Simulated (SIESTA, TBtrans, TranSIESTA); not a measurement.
# Au(111) with the stacking steps - - -: electron transport, part 2 of 2

Which level of theory is enough for the transmission of Au(111) with the stacking steps - - -? The current runs along the third cell vector; the first and last atoms are layers of the leads.

SIESTA 5.4.2, TranSIESTA 5.4.2 and TBtrans 5.4.2; PBE, numerical atomic orbitals (DZP), PseudoDojo norm-conserving files converted to PSML; other levels are named step by step (the session's first sound run).

So far, transmission at the Fermi level: step 4 (T(E) at 0 V, case PBE, DZP) 0.795; step 6 (transmission at zero bias, case functional LDA) 0.794; step 8 (T(E) at 0 V, case energy shift 0.02 Ry) 0.791; step 10 (transmission at zero bias, case basis TZP, energy shift 0.002 Ry) 0.797. Also open channels of the lead: step 4 0.805; step 10 0.805.

### Step 12. Transmission at zero bias, case basis SZP

This step: PBE, numerical atomic orbitals (SZP), PseudoDojo norm-conserving files converted to PSML; open system by non-equilibrium Green functions (TBtrans 5.4.2).

File TBT.fdf:

```
TS.Voltage 0 eV
%block TBT.k
  18 0 0 0.0
  0 18 0 0.0
  0 0 1 0.0
%endblock TBT.k
%block TBT.Contour.line
  from -1.02 eV to 1.02 eV
  delta 0.04 eV
  method mid-rule
%endblock TBT.Contour.line
TBT.T.Bulk true
TBT.DOS.Gf true
TBT.T.Eig 0
TBT.Elecs.Eta 0.0001 eV
%include DEV.fdf
```

Launch:

```console
$ OMP_NUM_THREADS=1 mpirun -n 4 tbtrans TBT.fdf > szp.tbt0.out
```

It took 21 s on 4 MPI ranks of Arm Neoverse V1, shared host; peak memory 0.2 GiB.

One spin. Transmission against energy, zero at the Fermi level:

| energy (eV) | transmission |
| --- | --- |
| -1.000 | 0.633 |
| -0.960 | 0.636 |
| -0.880 | 0.646 |
| -0.840 | 0.652 |
| -0.800 | 0.657 |
| -0.720 | 0.656 |
| -0.680 | 0.655 |
| -0.640 | 0.654 |
| -0.560 | 0.650 |
| -0.520 | 0.650 |
| -0.440 | 0.653 |
| -0.400 | 0.656 |
| -0.360 | 0.664 |
| -0.280 | 0.764 |
| -0.240 | 0.786 |
| -0.200 | 0.784 |
| -0.120 | 0.799 |
| -0.080 | 0.800 |
| -0.040 | 0.797 |
| 0.000 | 0.793 |
| 0.040 | 0.788 |
| 0.080 | 0.784 |
| 0.120 | 0.781 |
| 0.200 | 0.776 |
| 0.240 | 0.775 |
| 0.280 | 0.775 |
| 0.360 | 0.775 |
| 0.400 | 0.758 |
| 0.440 | 0.762 |
| 0.520 | 0.774 |
| 0.560 | 0.782 |
| 0.640 | 0.773 |
| 0.680 | 0.779 |
| 0.720 | 0.798 |
| 0.800 | 0.862 |
| 0.840 | 0.868 |
| 0.880 | 0.870 |
| 0.960 | 0.872 |
| 1.000 | 0.867 |

The conductance is 0.792 G0, within 0.5 % of that of the case PBE, DZP. Per area that is a resistance of 0.00123 Ω µm².

### Step 13. The ladder of levels

This step: transmission of one junction over levels of basis, functional and code, with cost (SIESTA post-processed).

The levels are set side by side. They share one geometry, unless a row names other leads, so they differ by the settings that each row names.

Times from shared hosts. Ladder, by row:

| level | program | T at E_F, sum over listed spins | conductance (G0) | r.m.s. of T(E) from the first row | core-minutes, all zero-bias steps |
| --- | --- | --- | --- | --- | --- |
| PBE, DZP | TBtrans | 0.7948 | 0.7939 | 0 | 12.1 |
| functional LDA | TBtrans | 0.7936 | 0.7927 | 0.004136 | 11.99 |
| energy shift 0.02 Ry | TBtrans | 0.7907 | 0.7905 | 0.005244 | 11.53 |
| basis TZP, energy shift 0.002 Ry | TBtrans | 0.7966 | 0.7955 | 0.004306 | 44.95 |
| basis SZP | TBtrans | 0.7926 | 0.7923 | 0.02082 | 5.6 |

1e-10 stands for smaller values and for energies where a level's lead has no channel. Table of transmission by energy, zero at the Fermi level:

| energy (eV) | PBE, DZP | functional LDA | energy shift 0.02 Ry | basis TZP, energy shift 0.002 Ry | basis SZP |
| --- | --- | --- | --- | --- | --- |
| -1.000 | 0.629 | 0.628 | 0.627 | 0.628 | 0.633 |
| -0.920 | 0.632 | 0.628 | 0.629 | 0.633 | 0.640 |
| -0.800 | 0.645 | 0.641 | 0.640 | 0.647 | 0.657 |
| -0.720 | 0.652 | 0.649 | 0.648 | 0.656 | 0.656 |
| -0.600 | 0.649 | 0.648 | 0.648 | 0.653 | 0.650 |
| -0.520 | 0.649 | 0.648 | 0.649 | 0.649 | 0.650 |
| -0.400 | 0.652 | 0.652 | 0.653 | 0.652 | 0.656 |
| -0.320 | 0.676 | 0.664 | 0.670 | 0.682 | 0.694 |
| -0.200 | 0.794 | 0.793 | 0.781 | 0.794 | 0.784 |
| -0.160 | 0.805 | 0.788 | 0.794 | 0.805 | 0.794 |
| -0.120 | 0.794 | 0.795 | 0.799 | 0.793 | 0.799 |
| 0.000 | 0.795 | 0.794 | 0.791 | 0.797 | 0.793 |
| 0.120 | 0.783 | 0.781 | 0.779 | 0.786 | 0.781 |
| 0.200 | 0.779 | 0.777 | 0.775 | 0.781 | 0.776 |
| 0.320 | 0.777 | 0.775 | 0.774 | 0.778 | 0.775 |
| 0.400 | 0.779 | 0.777 | 0.776 | 0.781 | 0.758 |
| 0.480 | 0.767 | 0.767 | 0.768 | 0.787 | 0.768 |
| 0.600 | 0.837 | 0.838 | 0.839 | 0.837 | 0.789 |
| 0.720 | 0.865 | 0.866 | 0.865 | 0.884 | 0.798 |
| 0.800 | 0.874 | 0.873 | 0.873 | 0.874 | 0.862 |
| 0.880 | 0.876 | 0.877 | 0.877 | 0.876 | 0.870 |
| 1.000 | 0.872 | 0.870 | 0.870 | 0.875 | 0.867 |

### Step 14. The electrode run with other settings

This step: PBE, numerical atomic orbitals (DZP), PseudoDojo norm-conserving files converted to PSML; periodic bulk run (SIESTA 5.4.2).

System of this step: principal layer of the lead. The cell holds 3 atoms: 3 Au. Its edges and angles: a = 2.949 Å, b = 2.949 Å, c = 7.223 Å, α = 90.0°, β = 90.0°, γ = 60.0°. The structure's axis is c.

File ELEC.fdf:

```
SystemLabel ELEC
NumberOfAtoms 3
NumberOfSpecies 1
%block ChemicalSpeciesLabel
  1 79 Au
%endblock ChemicalSpeciesLabel
LatticeConstant 1.0 Ang
%block LatticeVectors
  2.948635 0.000000 0.000000
  1.474318 2.553593 0.000000
  0.000000 0.000000 7.222652
%endblock LatticeVectors
AtomicCoordinatesFormat Ang
%block AtomicCoordinatesAndAtomicSpecies
  0.000000 0.000000 1.203775 1
  1.474318 0.851198 3.611326 1
  2.948635 1.702395 6.018877 1
%endblock AtomicCoordinatesAndAtomicSpecies
XC.Functional GGA
XC.Authors PBE
PAO.BasisSize DZP
PAO.EnergyShift 0.01 Ry
PAO.SplitNorm 0.15
Mesh.Cutoff 300 Ry
ElectronicTemperature 300 K
Spin non-polarized
MaxSCFIterations 200
SCF.MustConverge true
SCF.DM.Tolerance 0.0001
SCF.H.Tolerance 0.001 eV
SCF.Mixer.Method Pulay
SCF.Mixer.Weight 0.05
SCF.Mixer.History 10
WriteMullikenPop 1
%block kgrid.MonkhorstPack
  5 0 0 0.0
  0 5 0 0.0
  0 0 4 0.0
%endblock kgrid.MonkhorstPack
Diag.ParallelOverK true
TS.HS.Save true
TS.DE.Save true
```

Launch:

```console
$ OMP_NUM_THREADS=1 mpirun -n 4 siesta ELEC.fdf > dzp.v0.lead.out
```

It took 2.7 s on 4 MPI ranks; peak memory 0.63 GiB.

The run finished with changed settings (lead_nz = 4 and scf_mesh = [5, 5, 2]); it serves as a test.

### Step 15. The junction at zero bias

This step: PBE, numerical atomic orbitals (DZP), PseudoDojo norm-conserving files converted to PSML; open system by non-equilibrium Green functions (TranSIESTA 5.4.2).

System of this step: Au(111) with the stacking steps - - -. The cell holds 15 atoms: 15 Au. Cell: a = 2.949 Å, b = 2.949 Å, c = 36.113 Å, α = 90.0°, β = 90.0°, γ = 60.0°. Regions: left electrode layer, 3 atoms (3 Au); scattering region, 9 atoms (9 Au); right electrode layer, 3 atoms (3 Au). The structure's axis is c.

Changed here: lead nz 4, SCF mesh 5×5×2. The lead's k-mesh fixes its Fermi level. The electrode was run again at this level first.

File DEV.fdf:

```
SystemLabel DEV
NumberOfAtoms 15
NumberOfSpecies 1
%block ChemicalSpeciesLabel
  1 79 Au
%endblock ChemicalSpeciesLabel
LatticeConstant 1.0 Ang
%block LatticeVectors
  2.948635 0.000000 0.000000
  1.474318 2.553593 0.000000
  0.000000 0.000000 36.113259
%endblock LatticeVectors
AtomicCoordinatesFormat Ang
%block AtomicCoordinatesAndAtomicSpecies
  0.000000 0.000000 1.203775 1
  1.474318 0.851198 3.611326 1
  2.948635 1.702395 6.018877 1
  0.000000 0.000000 8.426427 1
  1.474318 0.851198 10.833978 1
  2.948635 1.702395 13.241528 1
  1.474318 0.851198 15.649079 1
  0.000000 0.000000 18.056630 1
  2.948635 1.702395 20.464180 1
  0.000000 0.000000 22.871731 1
  1.474318 0.851198 25.279282 1
  2.948635 1.702395 27.686832 1
  0.000000 0.000000 30.094383 1
  1.474318 0.851198 32.501933 1
  2.948635 1.702395 34.909484 1
%endblock AtomicCoordinatesAndAtomicSpecies
XC.Functional GGA
XC.Authors PBE
PAO.BasisSize DZP
PAO.EnergyShift 0.01 Ry
PAO.SplitNorm 0.15
Mesh.Cutoff 300 Ry
ElectronicTemperature 300 K
Spin non-polarized
MaxSCFIterations 200
SCF.MustConverge true
SCF.DM.Tolerance 0.002
SCF.H.Tolerance 0.03 eV
TS.SCF.DM.Tolerance 0.0001
TS.SCF.H.Tolerance 2.205e-04 Ry
SCF.Mixer.Method Pulay
SCF.Mixer.Weight 0.05
SCF.Mixer.History 10
WriteMullikenPop 1
%block kgrid.MonkhorstPack
  5 0 0 0.0
  0 5 0 0.0
  0 0 2 0.0
%endblock kgrid.MonkhorstPack
%block TS.Elecs
  Left
  Right
%endblock TS.Elecs
%block TS.Elec.Left
  HS ELEC.TSHS
  DM-init bulk
  chemical-potential Left
  semi-inf-direction -A3
  electrode-position 1
  bulk true
  Eta 0.0001 eV
  Out-of-core true
  tbt.Out-of-core false
%endblock TS.Elec.Left
%block TS.Elec.Right
  HS ELEC.TSHS
  DM-init bulk
  chemical-potential Right
  semi-inf-direction +A3
  electrode-position end -1
  bulk true
  Eta 0.0001 eV
  Out-of-core true
  tbt.Out-of-core false
%endblock TS.Elec.Right
%block TS.ChemPots
  Left
  Right
%endblock TS.ChemPots
%block TS.ChemPot.Left
  mu V/2
  contour.eq
    begin
      C-Left
      T-Left
    end
%endblock TS.ChemPot.Left
%block TS.Contour.C-Left
  part circle
  from -130.0 eV + V/2 to -10 kT + V/2
  points 40
  method g-legendre
%endblock TS.Contour.C-Left
%block TS.Contour.T-Left
  part tail
  from prev to inf
  points 10
  method g-fermi
%endblock TS.Contour.T-Left
%block TS.ChemPot.Right
  mu -V/2
  contour.eq
    begin
      C-Right
      T-Right
    end
%endblock TS.ChemPot.Right
%block TS.Contour.C-Right
  part circle
  from -130.0 eV - V/2 to -10 kT - V/2
  points 40
  method g-legendre
%endblock TS.Contour.C-Right
%block TS.Contour.T-Right
  part tail
  from prev to inf
  points 10
  method g-fermi
%endblock TS.Contour.T-Right
TS.Elecs.Neglect.Principal true
TS.Contours.Eq.Pole 2.5 eV
%block TS.Contours.nEq
  neq
%endblock TS.Contours.nEq
%block TS.Contour.nEq.neq
  part line
  from -|V|/2 - 5 kT to |V|/2 + 5 kT
  delta 0.02 eV
  method mid-rule
%endblock TS.Contour.nEq.neq
Diag.ParallelOverK true
SaveElectrostaticPotential true
DM.UseSaveDM true
SolutionMethod transiesta
TS.Voltage 0 eV
TS.SCF.dQ.Converge false
TS.Contours.nEq.Eta 0.005 eV
```

Launch:

```console
$ OMP_NUM_THREADS=1 mpirun -n 4 siesta DEV.fdf > dzp.v0.scf0.out
```

The job ended after 37 s (4 MPI ranks; peak memory 0.82 GiB).

The run finished with changed settings (lead_nz = 4 and scf_mesh = [5, 5, 2]); it serves as a test.

The two runs compared:

| quantity | this run | sound run | difference |
| --- | --- | --- | --- |
| excess charge of the open region (e) | -0.0143 | 0.0032 | -0.0175 |

### Step 16. T(E) at 0 V

This step: PBE, numerical atomic orbitals (DZP), PseudoDojo norm-conserving files converted to PSML; open system by non-equilibrium Green functions (TBtrans 5.4.2).

TBT.fdf is that of step 12.

Launch:

```console
$ OMP_NUM_THREADS=1 mpirun -n 4 tbtrans TBT.fdf > dzp.v0.tbt0.out
```

Wall time 56 s (4 MPI ranks); peak memory 0.21 GiB.

The run finished with changed settings (lead_nz = 4 and scf_mesh = [5, 5, 2]); it serves as a test.

The two runs compared:

| quantity | this run | sound run | difference |
| --- | --- | --- | --- |
| transmission at the Fermi level | 0.79340 | 0.79485 | -0.00144 |
| open channels of the lead | 0.80532 | 0.80530 | 2.2e-5 |
| conductance (G₀) | 0.79003 | 0.79390 | -0.00387 |
| conductance per area (S/m²) | 8.130e14 | 8.169e14 | -4.0e12 |

### Step 17. Summary of results

```
conductance, PBE, DZP                         : 0.794 G₀
conductance, functional LDA                   : 0.793 G₀
conductance, energy shift 0.02 Ry             : 0.791 G₀
conductance, basis TZP, energy shift 0.002 Ry : 0.795 G₀
conductance, basis SZP                        : 0.792 G₀
```

In words: The conductance is 0.794 G0 by PBE, DZP and spans 0.791 (energy shift 0.02 Ry) to 0.795 G0 (basis TZP, energy shift 0.002 Ry) over the 5 levels of the ladder counted here; side tests aren't counted. So the choice moves it by 0.63 %; the share of each level's own lead channels that is reflected runs from 1.2 to 1.8 %. In the case PBE, DZP the junction passes 99 % of what the lead's channels allow, close to ballistic. Among rungs that give a conductance the cost spans 5.6 to 45 core-minutes on shared hosts, where costs within about 30 % count as alike and the number of cycles enters too; among the ladder's rungs the cheapest within 10 % of the conductance by PBE, DZP is basis SZP, a match at the Fermi level that need not hold over the whole curve. The geometry stands as built, unrelaxed. The transverse mesh and the energy step were not refined, so the conductance is not shown to be converged. TranSIESTA warns that the electrodes have fewer than the 20 k-points along the current that it recommends. Spin-orbit coupling is left out. Of the session's 19 records, 4 are not shown: repeated electrode runs and relaxations, cycles of the same form as earlier ones, some side tests of settings, or summaries that rest on unsound runs.

[Logs are printed without paths, hosts, clocks, repeated set-up lines and the standing remarks that a program may print on its own settings, such as how far it seeks lower states.]

[Hosts, paths, dates, database ids (printed as entryN), source tags and the programs' standing remarks are cut or masked in the printed files.]
